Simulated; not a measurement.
# Li on Ni(111): change of the work function

Wanted: Δφ(θ) for Li/Ni(111), starting from the fcc site.

Calculated with an electronic-structure code; plane-wave DFT, PBE, built-in PAW.

## 1. Starting point

The cell holds 4 atoms: 4 Ni. Its edges and angles: a = 2.489 Å, b = 2.489 Å, c = 24.097 Å, α = 90.0°, β = 90.0°, γ = 60.0°. Vacuum lies along c.

Structure file:

```cif
data_structure
_symmetry_space_group_name_H-M 'P 1'
_symmetry_Int_Tables_number 1
_cell_length_a 2.4890
_cell_length_b 2.4890
_cell_length_c 24.0968
_cell_angle_alpha 90.000
_cell_angle_beta 90.000
_cell_angle_gamma 60.000
_cell_volume 129.28
loop_
_atom_site_label
_atom_site_type_symbol
_atom_site_fract_x
_atom_site_fract_y
_atom_site_fract_z
_atom_site_occupancy
Ni1 Ni 0.00000 0.00000 0.37349 1
Ni2 Ni 0.33333 0.33333 0.45783 1
Ni3 Ni 0.66667 0.66667 0.54217 1
Ni4 Ni 0.00000 0.00000 0.62651 1
```

## 2. The clean slab

The bare slab comes first, as the zero from which every change is counted. The two lowest layers are held at bulk places and the upper ones relax. The dipole correction removes the false field that a one-sided slab makes across the periodic vacuum, so each face gets a flat vacuum level of its own.

input.yaml reads:

```yaml
crystal:
  lattice:
    - [2.4890158698, 0.0, 0.0]
    - [1.2445079349, 2.1555509736, 0.0]
    - [0.0, 0.0, 24.0968188426]
  atoms:
    - { symbol: Ni, position: [0.0, 0.0, 0.3734932839], spin: 0.7 }
    - { symbol: Ni, position: [0.3333333333, 0.3333333333, 0.4578310946], spin: 0.7 }
    - { symbol: Ni, position: [0.6666666667, 0.6666666667, 0.5421689054], spin: 0.7 }
    - { symbol: Ni, position: [0.0, 0.0, 0.6265067161], spin: 0.7 }
magnetization:
  spin_polarized: true
kpoints:
  mp_grid: { grid: [12, 12, 1] }
hamiltonian:
  xc: pbe
scf:
  occupations: { method: fermi_dirac, width: 0.1 }
  convergence: { dr2_threshold: 1.0e-08 }
efield:
  axis: 3
  dipole_correction: true
  ramp_position: 0.97
  ramp_width: 0.06
relax:
  f_tol: 0.02
  max_steps: 60
  constraints: [{ sites: [0, 1] }]
output:
  write_potential: true
  write_density: true
  volumetric_format: npy
```

Launch:

```
$ dft run input.yaml --threads 4 --pin off --max-ram 16384MiB --backend cpu --events-out ev --progress --plain --runs-dir out
```

Numbers of over 12 decimals in the logs are rounded to 6 here.

The log of the run:

```text
Engine: dft, aarch64-unknown-linux-gnu
Pseudopotentials: kind: paw
Pseudopotential: Ni, paw, valence charge 18, recommended cutoff 420 eV (normal), Ni.paw
Functional definition: PBE
  parameter kappa = 0.804
  parameter beta = 0.066725
  exchange = pbe_x(kappa = kappa, mu = beta*pi^2/3)
  correlation = pbe_c(beta = beta)
Crystal: 4 atoms, lattice volume = 129.284 Å³
Basis set: ecut = 420 eV, 2439 PW (Γ), exchange–correlation on 36×36×324 points (8 copies of the dense FFT grid, shifted against one another)
Bands: 45, of which v1, the nominal top of the filled ones, is band 36 counted from 1 (35 counted from 0)
Symmetry: 6 space group operations
k-points: 19 of 144 (time reversal used)
Non-local potential: Ni, projectors of the file, l = 0: 3, l = 1: 2, l = 2: 3, l = 3: 1
PAW form: soft (Blöchl's): semilocal exchange-correlation on the pseudo side does not see the compensation charge
PAW one-centre angular grid: Ni, 590 points (default); XC on 64 Gauss nodes
Initial density: superposition of atomic densities (neutral atoms: chi_scale 0, normalization atom)
Starting moments: Σ|m| = 2.8 μB on 4 of 4 sites
Initial wavefunctions: pseudopotential atomic-orbital guess
Functional: x = pbe(κ = 0.804, μ = 0.219515), c = pbe(β = 0.066725)
SCF iter   1: F=—  HF=-23353.905145 eV  |F-HF|=—  |Δ(HF+E_count)|=         —  Δρ=2.86e-2 (↑1.12e-2 ↓2.86e-2)  dr2=2.62e0  dr2_m=2.76e-1  M=2.997 μB ∫|m|=3.146 μB  β_m=1.00  ethr=3.10e-3  p=0.000 e·Å  D=3.58e-13 V/Å  ΔV_dip=-0.00 eV  dr2_dipole=4.80e-7  V_vac-E_F(+/−)=7.25/7.25 eV  ⟨swp⟩=10.9  Hψ=8806  notcnv=0  defer=16
Mixer restart at iter 1: flushing history
efield: sawtooth ramp at fractional position 0.9700 (set: `efield.ramp_position`, or a place that a band, a saddle search or an elastic batch's reference lends), width 0.0600; the density the first Hamiltonian is built on has a dipole p = 0.000 e·Å; the dipole correction subtracts the counter field D = 3.58e-13 V/Å, which shifts the + side's vacuum level by -0.00 eV against the − side's; the planar-averaged density in the ramp window peaks in size at 7.6e-6 e/Å³
preconditioner: auto → LDOS  [metal: Δε(μ)=0.005 eV  Ē_g=7.174 eV  σ=0.100 eV  W_gap=0.01  n_scr=18 (ndim 8)  ℏωp=20.7 eV  f_vac=0.604  D(μ)=7.90/eV (n_scr^D=102)]
spin=Collinear: LDOS preconditioning applied to the charge; magnetization (m = ρ↑ − ρ↓) channel mixes plain (no charge-response kernel on spin).
SCF iter   2: F=—  HF=-23354.537091 eV  |F-HF|=—  |Δ(HF+E_count)|=   6.32e-1  Δρ=1.21e-2 (↑1.21e-2 ↓9.37e-3)  dr2=4.70e-1  dr2_m=6.08e-3  M=2.950 μB ∫|m|=3.239 μB  β_m=0.32  ethr=3.10e-3  p=-0.000 e·Å  D=-1.18e-5 V/Å  ΔV_dip=0.00 eV  dr2_dipole=1.68e-7  V_vac-E_F(+/−)=6.45/6.45 eV  ⟨swp⟩=2.3  Hψ=2954  notcnv=0  defer=39
density mixer auto → msr1: a metal under ldos (density of states about μ 3.85 of a free-electron gas's, 18 screened modes)
SCF iter   3: F=—  HF=-23355.900691 eV  |F-HF|=—  |Δ(HF+E_count)|=    1.36e0  Δρ=6.31e-3 (↑6.31e-3 ↓4.98e-3)  dr2=1.22e-1  dr2_m=5.55e-3  M=2.942 μB ∫|m|=3.263 μB  β_m=0.52  ethr=6.53e-4  p=-0.000 e·Å  D=-2.13e-7 V/Å  ΔV_dip=0.00 eV  dr2_dipole=6.03e-9  V_vac-E_F(+/−)=6.01/6.01 eV  ⟨swp⟩=3.0  Hψ=2841  notcnv=0  defer=40
SCF iter   4: F=—  HF=-23357.393574 eV  |F-HF|=—  |Δ(HF+E_count)|=         —  Δρ=6.98e-3 (↑4.12e-3 ↓6.98e-3)  dr2=1.03e-1  dr2_m=3.75e-3  M=2.826 μB ∫|m|=3.215 μB  β_m=0.52  ethr=1.70e-4  p=-0.000 e·Å  D=-2.46e-6 V/Å  ΔV_dip=0.00 eV  dr2_dipole=3.15e-9  V_vac-E_F(+/−)=5.44/5.44 eV  ⟨swp⟩=3.7  Hψ=3872  notcnv=0  defer=38
SCF iter   5: F=—  HF=-23357.642354 eV  |F-HF|=—  |Δ(HF+E_count)|=   2.49e-1  Δρ=4.88e-3 (↑1.50e-3 ↓4.88e-3)  dr2=3.19e-2  dr2_m=5.57e-3  M=2.736 μB ∫|m|=3.135 μB  β_m=0.76  ethr=1.43e-4  p=0.000 e·Å  D=1.02e-6 V/Å  ΔV_dip=-0.00 eV  dr2_dipole=4.32e-9  V_vac-E_F(+/−)=5.26/5.26 eV  ⟨swp⟩=2.4  Hψ=2763  notcnv=0  defer=40
SCF iter   6: F=—  HF=-23357.693928 eV  |F-HF|=—  |Δ(HF+E_count)|=   5.16e-2  Δρ=2.88e-3 (↑1.47e-3 ↓2.88e-3)  dr2=1.26e-2  dr2_m=1.52e-3  M=2.669 μB ∫|m|=3.070 μB  β_m=0.86  ethr=4.44e-5  p=-0.000 e·Å  D=-5.89e-6 V/Å  ΔV_dip=0.00 eV  dr2_dipole=2.14e-8  V_vac-E_F(+/−)=5.15/5.15 eV  ⟨swp⟩=2.2  Hψ=2708  notcnv=0  defer=40
SCF iter   7: F=—  HF=-23357.694448 eV  |F-HF|=—  |Δ(HF+E_count)|=   5.20e-4  Δρ=2.31e-3 (↑1.35e-3 ↓2.31e-3)  dr2=9.68e-3  dr2_m=5.46e-4  M=2.662 μB ∫|m|=3.065 μB  β_m=0.72  ethr=1.75e-5  p=0.000 e·Å  D=1.37e-5 V/Å  ΔV_dip=-0.00 eV  dr2_dipole=5.06e-8  V_vac-E_F(+/−)=5.06/5.06 eV  ⟨swp⟩=2.7  Hψ=3609  notcnv=0  defer=46
SCF iter   8: F=—  HF=-23357.693229 eV  |F-HF|=—  |Δ(HF+E_count)|=   1.22e-3  Δρ=4.06e-4 (↑1.85e-4 ↓4.06e-4)  dr2=3.64e-4  dr2_m=1.71e-5  M=2.660 μB ∫|m|=3.064 μB  β_m=0.68  ethr=1.34e-5  p=-0.000 e·Å  D=-3.62e-6 V/Å  ΔV_dip=0.00 eV  dr2_dipole=1.02e-8  V_vac-E_F(+/−)=5.09/5.09 eV  ⟨swp⟩=2.0  Hψ=2577  notcnv=0  defer=48
SCF iter   9: F=—  HF=-23357.693190 eV  |F-HF|=—  |Δ(HF+E_count)|=   3.90e-5  Δρ=1.79e-4 (↑7.00e-5 ↓1.79e-4)  dr2=3.02e-5  dr2_m=1.70e-5  M=2.661 μB ∫|m|=3.067 μB  β_m=0.69  ethr=5.05e-7  p=0.000 e·Å  D=3.89e-6 V/Å  ΔV_dip=-0.00 eV  dr2_dipole=1.53e-8  V_vac-E_F(+/−)=5.09/5.09 eV  ⟨swp⟩=3.2  Hψ=3585  notcnv=0  defer=48
SCF iter  10: F=—  HF=-23357.693186 eV  |F-HF|=—  |Δ(HF+E_count)|=   3.73e-6  Δρ=5.06e-5 (↑4.29e-5 ↓5.06e-5)  dr2=1.84e-6  dr2_m=2.32e-6  M=2.661 μB ∫|m|=3.067 μB  β_m=0.80  ethr=4.19e-8  p=-0.000 e·Å  D=-3.67e-6 V/Å  ΔV_dip=0.00 eV  dr2_dipole=5.53e-9  V_vac-E_F(+/−)=5.08/5.08 eV  ⟨swp⟩=2.1  Hψ=2621  notcnv=0  defer=48
SCF iter  11: F=—  HF=-23357.693187 eV  |F-HF|=—  |Δ(HF+E_count)|=   9.70e-7  Δρ=2.05e-5 (↑1.28e-5 ↓2.05e-5)  dr2=6.07e-7  dr2_m=1.91e-7  M=2.661 μB ∫|m|=3.067 μB  β_m=0.87  ethr=2.55e-9  p=0.000 e·Å  D=7.88e-6 V/Å  ΔV_dip=-0.00 eV  dr2_dipole=2.87e-8  V_vac-E_F(+/−)=5.08/5.08 eV  ⟨swp⟩=2.1  Hψ=2535  notcnv=0  defer=48
SCF iter  12: F=—  HF=-23357.693187 eV  |F-HF|=—  |Δ(HF+E_count)|=   2.51e-7  Δρ=1.80e-5 (↑1.51e-5 ↓1.80e-5)  dr2=9.33e-7  dr2_m=1.72e-8  M=2.661 μB ∫|m|=3.067 μB  β_m=0.65  ethr=8.43e-10  p=-0.000 e·Å  D=-1.24e-5 V/Å  ΔV_dip=0.00 eV  dr2_dipole=7.47e-8  V_vac-E_F(+/−)=5.08/5.08 eV  ⟨swp⟩=2.5  Hψ=3401  notcnv=0  defer=48
SCF iter  13: F=—  HF=-23357.693187 eV  |F-HF|=—  |Δ(HF+E_count)|=   2.13e-7  Δρ=3.08e-6 (↑2.15e-6 ↓3.08e-6)  dr2=3.91e-8  dr2_m=2.54e-9  M=2.661 μB ∫|m|=3.067 μB  β_m=0.82  ethr=8.43e-10  p=-0.000 e·Å  D=-2.09e-6 V/Å  ΔV_dip=0.00 eV  dr2_dipole=9.96e-9  V_vac-E_F(+/−)=5.08/5.08 eV  ⟨swp⟩=2.1  Hψ=2507  notcnv=0  defer=48
[...]
density mixer auto → msr1: a metal under ldos (density of states about μ 3.54 of a free-electron gas's, 18 screened modes)
SCF iter   3: F=—  HF=-23357.695252 eV  |F-HF|=—  |Δ(HF+E_count)|=   3.47e-6  Δρ=3.61e-4 (↑3.61e-4 ↓2.26e-4)  dr2=1.98e-4  dr2_m=3.76e-5  M=2.664 μB ∫|m|=3.069 μB  β_m=0.44  ethr=1.15e-6  p=0.001 e·Å  D=1.05e-3 V/Å  ΔV_dip=-0.03 eV  dr2_dipole=3.96e-5  V_vac-E_F(+/−)=5.05/5.08 eV  ⟨swp⟩=1.8  Hψ=2163  notcnv=0  defer=48
SCF iter   4: F=—  HF=-23357.695307 eV  |F-HF|=—  |Δ(HF+E_count)|=   5.46e-5  Δρ=1.71e-4 (↑1.71e-4 ↓1.57e-4)  dr2=3.30e-5  dr2_m=2.06e-5  M=2.663 μB ∫|m|=3.067 μB  β_m=0.46  ethr=2.74e-7  p=0.001 e·Å  D=8.26e-4 V/Å  ΔV_dip=-0.02 eV  dr2_dipole=2.43e-8  V_vac-E_F(+/−)=5.06/5.08 eV  ⟨swp⟩=1.5  Hψ=1921  notcnv=0  defer=48
SCF iter   5: F=—  HF=-23357.695322 eV  |F-HF|=—  |Δ(HF+E_count)|=   1.50e-5  Δρ=7.39e-5 (↑5.22e-5 ↓7.39e-5)  dr2=5.11e-6  dr2_m=4.02e-6  M=2.662 μB ∫|m|=3.067 μB  β_m=0.61  ethr=4.58e-8  p=0.000 e·Å  D=6.00e-4 V/Å  ΔV_dip=-0.01 eV  dr2_dipole=8.35e-7  V_vac-E_F(+/−)=5.07/5.08 eV  ⟨swp⟩=2.1  Hψ=2952  notcnv=0  defer=48
SCF iter   6: F=—  HF=-23357.695328 eV  |F-HF|=—  |Δ(HF+E_count)|=   6.07e-6  Δρ=4.54e-5 (↑4.33e-5 ↓4.54e-5)  dr2=5.56e-6  dr2_m=7.72e-7  M=2.661 μB ∫|m|=3.066 μB  β_m=0.57  ethr=7.10e-9  p=0.000 e·Å  D=4.49e-4 V/Å  ΔV_dip=-0.01 eV  dr2_dipole=1.56e-7  V_vac-E_F(+/−)=5.07/5.08 eV  ⟨swp⟩=3.1  Hψ=3518  notcnv=0  defer=48
SCF iter   7: F=—  HF=-23357.695328 eV  |F-HF|=—  |Δ(HF+E_count)|=   4.70e-7  Δρ=2.52e-5 (↑2.52e-5 ↓1.49e-5)  dr2=2.59e-6  dr2_m=2.45e-7  M=2.661 μB ∫|m|=3.065 μB  β_m=0.52  ethr=7.10e-9  p=0.000 e·Å  D=3.65e-4 V/Å  ΔV_dip=-0.01 eV  dr2_dipole=9.20e-7  V_vac-E_F(+/−)=5.07/5.08 eV  ⟨swp⟩=2.1  Hψ=2796  notcnv=0  defer=48
SCF iter   8: F=—  HF=-23357.695328 eV  |F-HF|=—  |Δ(HF+E_count)|=   1.08e-7  Δρ=1.02e-5 (↑9.82e-6 ↓1.02e-5)  dr2=4.18e-8  dr2_m=1.01e-7  M=2.661 μB ∫|m|=3.065 μB  β_m=0.69  ethr=3.59e-9  p=0.000 e·Å  D=3.80e-4 V/Å  ΔV_dip=-0.01 eV  dr2_dipole=2.27e-9  V_vac-E_F(+/−)=5.07/5.08 eV  ⟨swp⟩=2.4  Hψ=2355  notcnv=0  defer=48
SCF iter   9: F=—  HF=-23357.695329 eV  |F-HF|=—  |Δ(HF+E_count)|=   1.88e-7  Δρ=4.90e-6 (↑4.07e-6 ↓4.90e-6)  dr2=1.37e-7  dr2_m=1.16e-8  M=2.660 μB ∫|m|=3.065 μB  β_m=0.62  ethr=5.81e-11  p=0.000 e·Å  D=3.76e-4 V/Å  ΔV_dip=-0.01 eV  dr2_dipole=2.33e-9  V_vac-E_F(+/−)=5.07/5.08 eV  ⟨swp⟩=3.1  Hψ=3695  notcnv=0  defer=48
SCF iter  10: F=—  HF=-23357.695329 eV  |F-HF|=—  |Δ(HF+E_count)|=   1.76e-9  Δρ=2.50e-6 (↑2.50e-6 ↓2.27e-6)  dr2=2.53e-8  dr2_m=3.14e-9  M=2.660 μB ∫|m|=3.065 μB  β_m=0.56  ethr=5.81e-11  p=0.000 e·Å  D=3.70e-4 V/Å  ΔV_dip=-0.01 eV  dr2_dipole=7.75e-9  V_vac-E_F(+/−)=5.07/5.08 eV  ⟨swp⟩=2.3  Hψ=3262  notcnv=0  defer=48
SCF iter  11: F=—  HF=-23357.695329 eV  |F-HF|=—  |Δ(HF+E_count)|=   3.96e-9  Δρ=1.37e-6 (↑1.37e-6 ↓1.25e-6)  dr2=3.07e-9  dr2_m=1.07e-9  M=2.660 μB ∫|m|=3.065 μB  β_m=0.56  ethr=3.52e-11  p=0.000 e·Å  D=3.74e-4 V/Å  ΔV_dip=-0.01 eV  dr2_dipole=4.12e-10  V_vac-E_F(+/−)=5.07/5.08 eV  ⟨swp⟩=2.0  Hψ=2494  notcnv=0  defer=48
SCF iter  12: F=—  HF=-23357.695329 eV  |F-HF|=—  |Δ(HF+E_count)|=  3.27e-11  Δρ=9.58e-7 (↑9.58e-7 ↓4.74e-7)  dr2=1.33e-9  dr2_m=5.63e-10  M=2.660 μB ∫|m|=3.065 μB  β_m=0.78  ethr=4.27e-12  p=0.000 e·Å  D=3.75e-4 V/Å  ΔV_dip=-0.01 eV  dr2_dipole=6.93e-11  V_vac-E_F(+/−)=5.07/5.08 eV  ⟨swp⟩=2.1  Hψ=2475  notcnv=0  defer=48
SCF iter  13: F=—  HF=-23357.695329 eV  |F-HF|=—  |Δ(HF+E_count)|=   1.54e-9  Δρ=2.68e-6 (↑4.01e-7 ↓2.68e-6)  dr2=1.69e-8  dr2_m=1.71e-9  M=2.660 μB ∫|m|=3.065 μB  β_m=0.89  ethr=1.84e-12  p=0.000 e·Å  D=3.77e-4 V/Å  ΔV_dip=-0.01 eV  dr2_dipole=1.12e-11  V_vac-E_F(+/−)=5.07/5.08 eV  ⟨swp⟩=2.0  Hψ=2430  notcnv=0  defer=48
SCF iter  14: F=-23357.695329 eV  HF=-23357.695329 eV  |F-HF|=3.15e-9  |Δ(HF+E_count)|=  7.89e-10  Δρ=9.53e-7 (↑4.16e-7 ↓9.53e-7)  dr2=3.21e-9  dr2_m=1.09e-10  M=2.660 μB ∫|m|=3.065 μB  ethr=1.84e-12  p=0.000 e·Å  D=3.78e-4 V/Å  ΔV_dip=-0.01 eV  dr2_dipole=6.19e-10  V_vac-E_F(+/−)=5.07/5.08 eV  ⟨swp⟩=6.3  Hψ=10600  notcnv=0
SCF 3 converged in 14 iterations: F = -23357.695329 eV  dr2 = 3.21e-9
relax step   3: F+E_penalty+E_count = -23357.69532856 eV  Δ(F+E_penalty+E_count) = -7.170e-4 eV  max|allowed force component| = 2.492e-3 eV/Å  Δτ_max = 0.0193 Å  (14 SCF iters, accepted)
NSCF: frozen V_eff on 19 k-points
the band table was solved once a step of the walk had ended and its energy, with any forces and stress, was formed, with the checks that follow a solve (9208 applications of the Hamiltonian). They found nothing against the state; the energy, forces and stress were not computed again (output.eigenvalues in the input reference)
WARN: The output density's exchange-correlation potential varies sharply where the density is thin. Do not read a vacuum level from v_tot or v_xc, or from such a field of the output density. On a cell that repeats whose density bears no net charge and no dipole along the vacuum's axis use v_es (v_loc + v_h of the components); under efield.dipole_correction with no amplitude use v_es + v_field, which holds any externa [...]
SCF converged after 14 iterations
Magnetization: 2.6604 μB (37.3302 up, 34.6698 down)
Absolute magnetization: 3.0681 μB (∫|ρ↑−ρ↓|, with the PAW one-centre terms)
Spin contamination: 0.0397 ħ² per cell (⟨S²⟩ above its minimum at these occupations)
Per-site moments (μB) at R_I (Å): [(0.697093, 1.026719), (0.715500, 1.024444), (0.716982, 1.017614), (0.700574, 1.017614)]
Free energy (F): -23357.695329 eV
Harris-Foulkes:  -23357.695329 eV  (|F-HF|=3.15e-9)
Internal energy: -23357.459514 eV  (E = F + TS)
E sigma→0 (E₀):  -23357.577421 eV
Entropy (-TS):   -0.235815 eV (-58.954 meV/atom)
Fermi energy:    2.806611 eV
Dipole field:    D = 0.000420 V/Å  (p = 0.000300 e·Å, saw-weighted, corrected)
Work function:   Φ+ = 5.0720 eV   Φ− = 5.0821 eV
Levels:          The Fermi level and band energies are counted from a zero that moves with the ramp; work functions are not
--- Per-component energies (eV) ---
  E_band       = -2233.047890
  E_kinetic    = 1126.070206
  E_local      = -172553.846970  (includes V_loc(G=0)·N_el)
  E_nonlocal   = 2547.333296
  E_hartree    = 84594.354199
  E_xc         = -336.334423
  E_vxc        = -433.429848  (∫ρ·V_xc dr)
  E_paw        = -6522.740071  (= ΣΔE_a)
  E_vpaw       = -2107.890488  (= ΣTr[D̂ρ^β])
  E_aug_tail   = 0.002094  (compensation charges beyond the density's cutoff)
  E_efield     = 0.000000  (sawtooth field / dipole correction)
  E_vefield    = 0.000307  (∫n·V_field dr)
  E_ewald      = 67787.702154
  E_smearing   = -0.235815  (= −TS)
  E_closure    = -0.000000  (closes the sum)
  Σ components = -23357.695329   (vs F -23357.695329, Δ=0.00e0)
--- Forces (eV/Å), atoms counted from 1 ---
  atom   1  Ni    -0.00000000    -0.00000000     0.14360102
  atom   2  Ni    -0.00000000     0.00000000    -0.14452175
  atom   3  Ni     0.00000000    -0.00000000    -0.00158484
  atom   4  Ni     0.00000000     0.00000000     0.00249224
  max |Σ_I F_I| component: 1.33e-5 eV/Å
--- Band table (eV; the first three rows and the last of 38) ---
  k-point 0 ↑: bands = [... 32 lower, 1.4980, 1.6464, 1.6464, 2.0208, 2.0208, 2.1301, 2.1788, 2.1788, ... 5 higher]
  k-point 1 ↑: bands = [... 32 lower, 1.4402, 1.5080, 1.6627, 1.6938, 1.8504, 2.0182, 2.1827, 2.7997, ... 5 higher]
  k-point 2 ↑: bands = [... 32 lower, 1.2167, 1.3936, 1.5035, 1.6730, 2.0108, 2.1822, 2.1914, 3.6577, ... 5 higher]
  k-point 18 ↓: bands = [... 32 lower, 2.7441, 2.8850, 2.8850, 2.8927, 7.8453, 8.0826, 8.0958, 8.8517, ... 5 higher]
--- Relaxed structure (3 steps of the walk, 3 accepted, 0 SCFs on fresh bases) ---
  F+E_penalty+E_count = -23357.69532856 eV   max|allowed force component| = 2.492e-3 eV/Å
  atoms:
    - { symbol: Ni, position: [0.0, 0.0, 0.373493] }
    - { symbol: Ni, position: [0.333333, 0.333333, 0.4578310946] }
    - { symbol: Ni, position: [0.666667, 0.666667, 0.541888] }
    - { symbol: Ni, position: [0, 0.0, 0.625102] }
```

Wall time 31 s (4 threads of Arm Neoverse V1, shared host); peak memory 0.53 GiB.

Relaxation path:

```
step  energy less that of the first step (eV)  largest force component (eV/Å)
   1                                   0.0000                          0.1468
   2                                  -0.0014                          0.0868
   3                                  -0.0021                          0.0025
```

Forces are held to the 6 operations that the run works with; a distortion that breaks them can't arise in this run.

The atoms that moved most (Å):

| atom | dx | dy | dz | length |
| --- | --- | --- | --- | --- |
| Ni4 | 0.000 | 0.000 | -0.034 | 0.034 |
| Ni3 | 0.000 | 0.000 | -0.007 | 0.007 |

Final coordinates:

```xyz
4
Lattice="2.4890 0.0000 0.0000 1.2445 2.1556 0.0000 0.0000 0.0000 24.0968" Properties=species:S:1:pos:R:3
Ni    0.0000    0.0000    9.0000
Ni    1.2445    0.7185   11.0323
Ni    2.4890    1.4370   13.0578
Ni    0.0000    0.0000   15.0630
```

Numbers from this step:

| Item | Value |
| --- | --- |
| energy at zero smearing | -23357.5774 eV |
| total moment | 2.660 μB |
| site moments | 0.6971, 0.7155, 0.7170, 0.7006 μB |
| work function, upper face | 5.072 eV |
| dipole along the normal | 3.00e-4 e·Å |

Running mean over 2.032 Å of the planar mean; the ramp of the sawtooth is left out. Table of electron's electrostatic potential energy less the Fermi level by z:

```csv
z (Å),electron's electrostatic potential energy less the Fermi level (eV)
3,5.08
4,5.08
5,5.08
6,5.03
7,4.40
8,-3.19
9,-10.0
10,-10.3
11,-10.4
12,-10.5
13,-10.4
14,-10.6
15,-10.2
16,-3.97
17,4.26
18,5.01
19,5.07
20,5.07
21,5.07
```

Site moment by atom:

```
atom  site moment (μB)
 Ni1             0.697
 Ni2             0.716
 Ni3             0.717
 Ni4             0.701
```

The relaxation took 3 steps and lowered the energy by 0.0021 eV; the largest force on the free atoms ends at 0.0025 eV/Å.

The work function of the upper face is 5.07 eV.

(Part 1 of 4 ends here.)

[Logs are printed without paths, hosts, clocks, repeated set-up lines and the standing remarks that a program may print on its own settings, such as how far it seeks lower states.]

[Hosts, paths, dates, database ids (printed as entryN), source tags and the programs' standing remarks are cut or masked in the printed files.]

[Maps of the electrostatic potential energy from the program leave out the sawtooth potential of an applied field or a dipole correction, so their vacuum need not be flat; planar profiles and work functions include it.]
